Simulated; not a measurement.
**Se chain started as a zigzag under tension and compression**

Aim: how do moment and conductance of the Se chain started as a zigzag follow its length?

Calculated with an electronic-structure code; DFT PBE, plane waves, PAW; relaxation of a chain's period, in the first sound run; inputs show where later runs differ.

This is a report of a sequence of runs, with most program output left out.

In doubt: warnings of the run leave room for a lower electronic state (step 3), so energies may not be the lowest and differences between runs may mislead.

### Step 1. Set-up

The cell holds 2 atoms: 2 Se. Cell: a = 9.000 Å, b = 7.500 Å, c = 4.026 Å, α = 90.0°, β = 90.0°, γ = 90.0°. Vacuum lies along a and b. The structure's axis is c.

### Step 2. Relaxing the period

Band widths follow the bond lengths, so the chain is relaxed first. The atoms and the third cell vector are free; the box across stays fixed as vacuum. Moments are seeded so that a magnetic state can form if it lies lower. A Fermi-Dirac smearing is set since the result may be a metal. The pressure printed is a third of the stress's trace over the whole box, vacuum included; only the stress along the axis is relaxed.

The input, input.yaml:

```yaml
crystal:
  lattice:
    - [9.0, 0.0, 0.0]
    - [0.0, 7.5, 0.0]
    - [0.0, 0.0, 4.0262410234]
  atoms:
    - { symbol: Se, position: [0.440533602, 0.5, 0.0], spin: 0.3 }
    - { symbol: Se, position: [0.559466398, 0.5, 0.5], spin: 0.3 }
magnetization:
  spin_polarized: true
kpoints:
  mp_grid: { grid: [1, 1, 20] }
scf:
  occupations: { method: fermi_dirac, width: 0.05 }
hamiltonian:
  xc: pbe
relax:
  cell: { fix: [a, b, alpha, beta, gamma] }
  max_steps: 60
```

Started as:

```bash
> dft run input.yaml --threads 4 --pin off --max-ram 8192MiB --backend cpu --events-out ev --progress --plain --runs-dir out
```

Elapsed: 22 s, on 4 threads of Arm Neoverse V2, shared host; peak memory 0.57 GiB.

Relaxation path:

| step | energy less that of the first step (eV) | largest force component (eV/Å) | pressure (GPa) | volume (Å³) |
| --- | --- | --- | --- | --- |
| 1 | 0.0000 | 1.7290 | 1.30 | 271.77 |
| 2 | -0.1397 | 0.1039 | 0.03 | 272.38 |
| 3 | -0.1430 | 0.0693 | 0.07 | 273.91 |
| 4 | -0.1468 | 0.0772 | 0.07 | 275.69 |
| 5 | -0.0758 | 0.6848 | 0.04 | 288.96 |
| 6 | -0.1514 | 0.0582 | 0.04 | 278.27 |
| 7 | -0.1499 | 0.1331 | 0.00 | 281.21 |
| 8 | -0.1521 | 0.0100 | 0.03 | 279.34 |
| 9* | -0.1522 | 0.0101 | 0.03 | 279.34 |
| 10 | -0.1522 | 0.0051 | 0.03 | 279.34 |
| 11* | -0.1522 | 0.0051 | 0.03 | 279.34 |

Relaxation steps marked * repeat the geometry before them on a plane-wave basis chosen anew for their cell, so energy and pressure can jump there. Relaxation steps 5, 7 were tried and not accepted.

Forces are held to the 8 operations that the run works with; a distortion that breaks them can't arise in this run.

| cell as run | before | after | change |
| --- | --- | --- | --- |
| c (Å) | 4.026 | 4.138 | +2.8 % |

The atoms that moved most (Å, along periodic axes as changes of fractional coordinates times the final cell, across vacuum about the mean position):

| atom | dx | dy | dz | length |
| --- | --- | --- | --- | --- |
| Se1 | -0.056 | 0.000 | 0.000 | 0.056 |
| Se2 | 0.056 | 0.000 | 0.000 | 0.056 |

Final coordinates:

```xyz
2
Lattice="9.0000 0.0000 0.0000 0.0000 7.5000 0.0000 0.0000 0.0000 4.1384" Properties=species:S:1:pos:R:3
Se    3.9090    3.7500    0.0000
Se    5.0910    3.7500    2.0692
```

This step gave:

* energy at zero smearing: -10937.5946 eV
* cell length along the wire: 4.138 Å

The cell's length comes to 4.138 Å with no moment.

### Step 3. Strain along the wire, period over the relaxed period 0.88, k-mesh 1×1×22

This step: DFT PBE, plane waves, PAW; relaxation at a fixed period.

The period is set to 0.88 times the relaxed one and the atoms relax within it: the two rows can move towards or away from each other, so bond angles take up part of the strain.

The cell differs from the one that the last finished run ended in (c 4.138 → 3.642 Å).

input.yaml, the sections that differ from step 2:

```yaml
crystal:
  lattice:
    - [9.0, 0.0, 0.0]
    - [0.0, 7.5, 0.0]
    - [0.0, 0.0, 3.6418264449]
  atoms:
    - { symbol: Se, position: [0.434328155, 0.5, 0.0], spin: 0.3 }
    - { symbol: Se, position: [0.565671845, 0.5, 0.5], spin: 0.3 }
kpoints:
  mp_grid: { grid: [1, 1, 22] }
relax:
  max_steps: 40
# magnetization, scf, hamiltonian: as in step 2
```

Elapsed: 13 s, on 4 threads; peak memory 0.54 GiB.

Step by step:

```
step  energy less that of the first step (eV)  largest force component (eV/Å)
   1                                   0.0000                          3.8529
   2                                  -0.5364                          0.1945
   3                                  -0.5387                          0.0733
   4                                  -0.5392                          0.0101
   5                                  -0.5392                          0.0034
```

Forces are held to the 8 operations that the run works with; a distortion that breaks them can't arise in this run.

The atoms that moved most (Å):

| atom | dx | dy | dz | length |
| --- | --- | --- | --- | --- |
| Se1 | -0.161 | 0.000 | 0.000 | 0.161 |
| Se2 | 0.161 | 0.000 | 0.000 | 0.161 |

Final coordinates:

```xyz
2
Lattice="9.0000 0.0000 0.0000 0.0000 7.5000 0.0000 0.0000 0.0000 3.6418" Properties=species:S:1:pos:R:3
Se    3.7482    3.7500    0.0000
Se    5.2518    3.7500    1.8209
```

This step gave:

* energy at zero smearing: -10937.3681 eV

The relaxation ends 270 meV an atom lower, with a largest force component of 0.0034 eV/Å. The starting moments have collapsed: the run ends non-magnetic.

### Step 4. At a set period, period over the relaxed period 0.88, k-mesh 1×1×22

This step: DFT PBE, plane waves, PAW; channels and complex bands of a perfect chain.

The period is set to 0.88 times the relaxed one: the two rows can move towards or away from each other, so bond angles take up part of the strain.

input.yaml, the sections that differ from step 3:

```yaml
crystal:
  lattice:
    - [9.0, 0.0, 0.0]
    - [0.0, 7.5, 0.0]
    - [0.0, 0.0, 3.6418264449]
  atoms:
    - { symbol: Se, position: [0.4164719539, 0.5, 0.0], spin: 0.3 }
    - { symbol: Se, position: [0.5835280461, 0.5, 0.5], spin: 0.3 }
output:
  transmission:
    e_range: [-2, 2]
    de: 0.035
    kmesh: [1, 1]
    reduced_basis: true
    leads: [[0, 0]]
  stress: true
# magnetization, kpoints, scf, hamiltonian: as in step 3
# relax: removed
```

Wall time 49 s (4 threads); peak memory 0.66 GiB; 2.9 min of CPU time.

Numbers from this step:

| Quantity | Value |
| --- | --- |
| energy at zero smearing | -10937.3766 eV |
| total moment | 0.3664 μB |
| absolute moment | 0.3734 μB |
| channels at the energy nearest the Fermi level, spin up | 1 |
| channels at the energy nearest the Fermi level, spin down | 2 |
| conductance of the lead as this run defines it | 1.517 G₀ |
| band gap | 0 eV |

Open channels of the lead against energy, zero at the Fermi level:

| energy (eV) | spin up | spin down |
| --- | --- | --- |
| -2.000 | 1 | 1 |
| -1.790 | 1 | 1 |
| -1.615 | 1 | 1 |
| -1.405 | 1 | 1 |
| -1.195 | 1 | 1 |
| -0.985 | 1 | 1 |
| -0.810 | 1 | 1 |
| -0.600 | 2 | 1 |
| -0.390 | 2 | 2 |
| -0.215 | 2 | 2 |
| -0.005 | 1 | 2 |
| 0.205 | 1 | 2 |
| 0.415 | 1 | 1 |
| 0.590 | 1 | 1 |
| 0.800 | 1 | 1 |
| 1.010 | 1 | 1 |
| 1.185 | 3 | 1 |
| 1.395 | 3 | 3 |
| 1.605 | 3 | 3 |
| 1.815 | 3 | 3 |

At the computed energy nearest the Fermi level there are 1 spin-up and 2 spin-down channels, and the thermal average gives 1.52 G₀.

### Step 5. Strain along the wire, period over the relaxed period 0.92, k-mesh 1×1×22

This step: DFT PBE, plane waves, PAW; relaxation at a fixed period.

The period is set to 0.92 times the relaxed one and the atoms relax within it: the two rows can move towards or away from each other, so bond angles take up part of the strain.

The cell differs from the one that the last finished run ended in (c 3.642 → 3.807 Å).

input.yaml, the sections that differ from step 4:

```yaml
crystal:
  lattice:
    - [9.0, 0.0, 0.0]
    - [0.0, 7.5, 0.0]
    - [0.0, 0.0, 3.8073640106]
  atoms:
    - { symbol: Se, position: [0.434328155, 0.5, 0.0], spin: 0.3 }
    - { symbol: Se, position: [0.565671845, 0.5, 0.5], spin: 0.3 }
relax:
  max_steps: 40
# magnetization, kpoints, scf, hamiltonian: as in step 4
# output: removed
```

The job ended after 7.1 s (4 threads; peak memory 0.55 GiB).

Step by step:

```csv
step,energy less that of the first step (eV),largest force component (eV/Å)
1,0.0000,1.9430
2,-0.1998,0.0998
3,-0.2003,0.0032
4,-0.2003,0.0032
```

Forces are held to the 8 operations that the run works with; a distortion that breaks them can't arise in this run.

The atoms that moved most (Å):

```
atom      dx     dy     dz  length
 Se1  -0.094  0.000  0.000   0.094
 Se2   0.094  0.000  0.000   0.094
```

The relaxed structure:

```xyz
2
Lattice="9.0000 0.0000 0.0000 0.0000 7.5000 0.0000 0.0000 0.0000 3.8074" Properties=species:S:1:pos:R:3
Se    3.8146    3.7500    0.0000
Se    5.1854    3.7500    1.9037
```

The relaxation ends 100 meV an atom lower, with a largest force component of 0.0032 eV/Å. No moment survives the cycle: this start ends non-magnetic.

### Step 6. At a set period, period over the relaxed period 0.92, k-mesh 1×1×22

This step: DFT PBE, plane waves, PAW; channels and complex bands of a perfect chain.

The period is set to 0.92 times the relaxed one: the two rows can move towards or away from each other, so bond angles take up part of the strain.

input.yaml, the sections that differ from step 5:

```yaml
crystal:
  lattice:
    - [9.0, 0.0, 0.0]
    - [0.0, 7.5, 0.0]
    - [0.0, 0.0, 3.8073640106]
  atoms:
    - { symbol: Se, position: [0.4238478864, 0.5, 0.0], spin: 0.3 }
    - { symbol: Se, position: [0.5761521136, 0.5, 0.5], spin: 0.3 }
output:
  transmission:
    e_range: [-2, 2]
    de: 0.035
    kmesh: [1, 1]
    reduced_basis: true
    leads: [[0, 0]]
  stress: true
# magnetization, kpoints, scf, hamiltonian: as in step 5
# relax: removed
```

Wall time 44 s (4 threads); peak memory 0.59 GiB.

At the computed energy nearest the Fermi level there are 2 spin-up and 2 spin-down channels, and the thermal average gives 2.00 G₀.

For the conductance of the lead as this run defines it, step 4 gave 1.52 G₀; this run, with period over the relaxed period 0.92, gives 2.00 G₀ (+32 %).

### Step 7. At a strained period, period over the relaxed period 0.96, k-mesh 1×1×21

This step: DFT PBE, plane waves, PAW; relaxation at a fixed period.

The period is set to 0.96 times the relaxed one and the atoms relax within it: the two rows can move towards or away from each other, so bond angles take up part of the strain.

The cell differs from the one that the last finished run ended in (c 3.807 → 3.973 Å).

input.yaml, the sections that differ from step 6:

```yaml
crystal:
  lattice:
    - [9.0, 0.0, 0.0]
    - [0.0, 7.5, 0.0]
    - [0.0, 0.0, 3.9729015763]
  atoms:
    - { symbol: Se, position: [0.434328155, 0.5, 0.0], spin: 0.3 }
    - { symbol: Se, position: [0.565671845, 0.5, 0.5], spin: 0.3 }
kpoints:
  mp_grid: { grid: [1, 1, 21] }
relax:
  max_steps: 40
# magnetization, scf, hamiltonian: as in step 6
# output: removed
```

Elapsed: 6.9 s, on 4 threads; peak memory 0.55 GiB.

Relaxation path:

```
step  energy less that of the first step (eV)  largest force component (eV/Å)
   1                                   0.0000                          0.7747
   2                                  -0.0398                          0.1416
   3                                  -0.0413                          0.0072
   4                                  -0.0413                          0.0072
```

Forces are held to the 8 operations that the run works with; a distortion that breaks them can't arise in this run.

The atoms that moved most (Å):

| atom | dx | dy | dz | length |
| --- | --- | --- | --- | --- |
| Se1 | -0.057 | 0.000 | 0.000 | 0.057 |
| Se2 | 0.057 | 0.000 | 0.000 | 0.057 |

Final coordinates:

```
Se
1.0
     9.00000    0.00000    0.00000
     0.00000    7.50000    0.00000
     0.00000    0.00000    3.97290
Se
2
Direct
  0.42797 0.50000 0.00000
  0.57203 0.50000 0.50000
```

The relaxation ends 21 meV an atom lower, with a largest force component of 0.0072 eV/Å. No moment survives the cycle: this start ends non-magnetic.

### Step 8. At a set period, period over the relaxed period 0.96, k-mesh 1×1×21

This step: DFT PBE, plane waves, PAW; channels and complex bands of a perfect chain.

The period is set to 0.96 times the relaxed one: the two rows can move towards or away from each other, so bond angles take up part of the strain.

input.yaml, the sections that differ from step 7:

```yaml
crystal:
  lattice:
    - [9.0, 0.0, 0.0]
    - [0.0, 7.5, 0.0]
    - [0.0, 0.0, 3.9729015763]
  atoms:
    - { symbol: Se, position: [0.4279731931, 0.5, 0.0], spin: 0.3 }
    - { symbol: Se, position: [0.5720268069, 0.5, 0.5], spin: 0.3 }
output:
  transmission:
    e_range: [-2, 2]
    de: 0.035
    kmesh: [1, 1]
    reduced_basis: true
    leads: [[0, 0]]
  stress: true
# magnetization, kpoints, scf, hamiltonian: as in step 7
# relax: removed
```

Run time: 32 s. Hardware: 4 threads; peak memory 0.55 GiB; 1.9 min of CPU time.

At the computed energy nearest the Fermi level there are 2 spin-up and 2 spin-down channels, and the thermal average gives 2.00 G₀.

For the conductance of the lead as this run defines it, step 4 gave 1.52 G₀; this run, with period over the relaxed period 0.96 and k-mesh 1×1×21, gives 2.00 G₀ (+32 %).

### Step 9. Strain along the wire, period over the relaxed period 1, k-mesh 1×1×20

This step: DFT PBE, plane waves, PAW; relaxation at a fixed period.

The period is set to 1.0 times the relaxed one and the atoms relax within it, as the point of reference.

input.yaml, the sections that differ from step 8:

```yaml
crystal:
  lattice:
    - [9.0, 0.0, 0.0]
    - [0.0, 7.5, 0.0]
    - [0.0, 0.0, 4.1384391419]
  atoms:
    - { symbol: Se, position: [0.434328155, 0.5, 0.0], spin: 0.3 }
    - { symbol: Se, position: [0.565671845, 0.5, 0.5], spin: 0.3 }
kpoints:
  mp_grid: { grid: [1, 1, 20] }
relax:
  max_steps: 40
# magnetization, scf, hamiltonian: as in step 8
# output: removed
```

It took 3.3 s on 4 threads; peak memory 0.56 GiB; 12 s of CPU time.

No atom moved by 0.005 Å in the relaxation.

### Step 10. The chain at a fixed length, period over the relaxed period 1, k-mesh 1×1×20

This step: DFT PBE, plane waves, PAW; channels and complex bands of a perfect chain.

The period is set to 1.0 times the relaxed one, as the point of reference.

Edit input.yaml of step 9 so:

```diff
@@ -16,3 +16,9 @@
   xc: pbe
-relax:
-  max_steps: 40
+output:
+  transmission:
+    e_range: [-2, 2]
+    de: 0.035
+    kmesh: [1, 1]
+    reduced_basis: true
+    leads: [[0, 0]]
+  stress: true
```

The job ended after 35 s (4 threads; peak memory 0.59 GiB; 2 min of CPU time).

Open channels of the lead against energy, zero at the Fermi level:

| energy (eV) | spin up | spin down |
| --- | --- | --- |
| -2.00 | 2 | 2 |
| -1.90 | 2 | 2 |
| -1.79 | 2 | 2 |
| -1.69 | 2 | 2 |
| -1.58 | 3 | 3 |
| -1.48 | 3 | 3 |
| -1.37 | 3 | 3 |
| -1.23 | 2 | 2 |
| -1.12 | 2 | 2 |
| -1.02 | 2 | 2 |
| -0.92 | 2 | 2 |
| -0.81 | 2 | 2 |
| -0.70 | 2 | 2 |
| -0.60 | 2 | 2 |
| -0.49 | 2 | 2 |
| -0.39 | 2 | 2 |
| -0.28 | 2 | 2 |
| -0.18 | 2 | 2 |
| -0.07 | 2 | 2 |
| -0.01 | 2 | 2 |
| 0.07 | 2 | 2 |
| 0.17 | 2 | 2 |
| 0.28 | 2 | 2 |
| 0.38 | 2 | 2 |
| 0.48 | 2 | 2 |
| 0.59 | 1 | 1 |
| 0.69 | 1 | 1 |
| 0.80 | 1 | 1 |
| 0.91 | 1 | 1 |
| 1.01 | 1 | 1 |
| 1.11 | 1 | 1 |
| 1.22 | 1 | 1 |
| 1.36 | 1 | 1 |
| 1.47 | 1 | 1 |
| 1.57 | 1 | 1 |
| 1.68 | 1 | 1 |
| 1.78 | 1 | 1 |
| 1.89 | 1 | 1 |
| 1.99 | 1 | 1 |

At the computed energy nearest the Fermi level there are 2 spin-up and 2 spin-down channels, and the thermal average gives 2.00 G₀.

### Step 11. Strain along the wire, period over the relaxed period 1.04, k-mesh 1×1×19

This step: DFT PBE, plane waves, PAW; relaxation at a fixed period.

The period is set to 1.04 times the relaxed one and the atoms relax within it: the two rows can move towards or away from each other, so bond angles take up part of the strain.

The cell differs from the one that the last finished run ended in (c 4.138 → 4.304 Å).

input.yaml, the sections that differ from step 10:

```yaml
crystal:
  lattice:
    - [9.0, 0.0, 0.0]
    - [0.0, 7.5, 0.0]
    - [0.0, 0.0, 4.3039767076]
  atoms:
    - { symbol: Se, position: [0.434328155, 0.5, 0.0], spin: 0.3 }
    - { symbol: Se, position: [0.565671845, 0.5, 0.5], spin: 0.3 }
kpoints:
  mp_grid: { grid: [1, 1, 19] }
relax:
  max_steps: 40
# magnetization, scf, hamiltonian: as in step 10
# output: removed
```

Run time: 6.8 s. Hardware: 4 threads; peak memory 0.56 GiB; 25 s of CPU time.

The relaxation ends 8.0 meV an atom lower, with a largest force component of 7.2e-4 eV/Å.

### Step 12. At a set period, period over the relaxed period 1.04, k-mesh 1×1×19

This step: DFT PBE, plane waves, PAW; channels and complex bands of a perfect chain.

The period is set to 1.04 times the relaxed one: the two rows can move towards or away from each other, so bond angles take up part of the strain.

input.yaml, the sections that differ from step 11:

```yaml
crystal:
  lattice:
    - [9.0, 0.0, 0.0]
    - [0.0, 7.5, 0.0]
    - [0.0, 0.0, 4.3039767076]
  atoms:
    - { symbol: Se, position: [0.4376079795, 0.5, 0.0], spin: 0.3 }
    - { symbol: Se, position: [0.5623920205, 0.5, 0.5], spin: 0.3 }
output:
  transmission:
    e_range: [-2, 2]
    de: 0.035
    kmesh: [1, 1]
    reduced_basis: true
    leads: [[0, 0]]
  stress: true
# magnetization, kpoints, scf, hamiltonian: as in step 11
# relax: removed
```

It took 31 s on 4 threads; peak memory 0.59 GiB; 1.9 min of CPU time.

At the computed energy nearest the Fermi level there are 2 spin-up and 2 spin-down channels, and the thermal average gives 2.00 G₀. The change of length costs 0.047 eV a cell and leaves no moment.

Between step 4 and this run (period over the relaxed period 1.04 and k-mesh 1×1×19) the value for the conductance of the lead as this run defines it moves from 1.52 G₀ to 2.00 G₀ (+32 %).

### Step 13. Strain along the wire, period over the relaxed period 1.08, k-mesh 1×1×18

This step: DFT PBE, plane waves, PAW; relaxation at a fixed period.

The period is set to 1.08 times the relaxed one and the atoms relax within it: the two rows can move towards or away from each other, so bond angles take up part of the strain.

The cell differs from the one that the last finished run ended in (c 4.304 → 4.470 Å).

input.yaml, the sections that differ from step 12:

```yaml
crystal:
  lattice:
    - [9.0, 0.0, 0.0]
    - [0.0, 7.5, 0.0]
    - [0.0, 0.0, 4.4695142733]
  atoms:
    - { symbol: Se, position: [0.434328155, 0.5, 0.0], spin: 0.3 }
    - { symbol: Se, position: [0.565671845, 0.5, 0.5], spin: 0.3 }
kpoints:
  mp_grid: { grid: [1, 1, 18] }
relax:
  max_steps: 40
# magnetization, scf, hamiltonian: as in step 12
# output: removed
```

Wall time 10 s (4 threads); peak memory 0.57 GiB.

The relaxation ends 26 meV an atom lower, with a largest force component of 0.0017 eV/Å.

(Part 1 of 2 ends here.)

[Logs are printed without paths, hosts, clocks, repeated set-up lines and the standing remarks that a program may print on its own settings, such as how far it seeks lower states.]

[Hosts, paths, dates, database ids (printed as entryN), source tags and the programs' standing remarks are cut or masked in the printed files.]
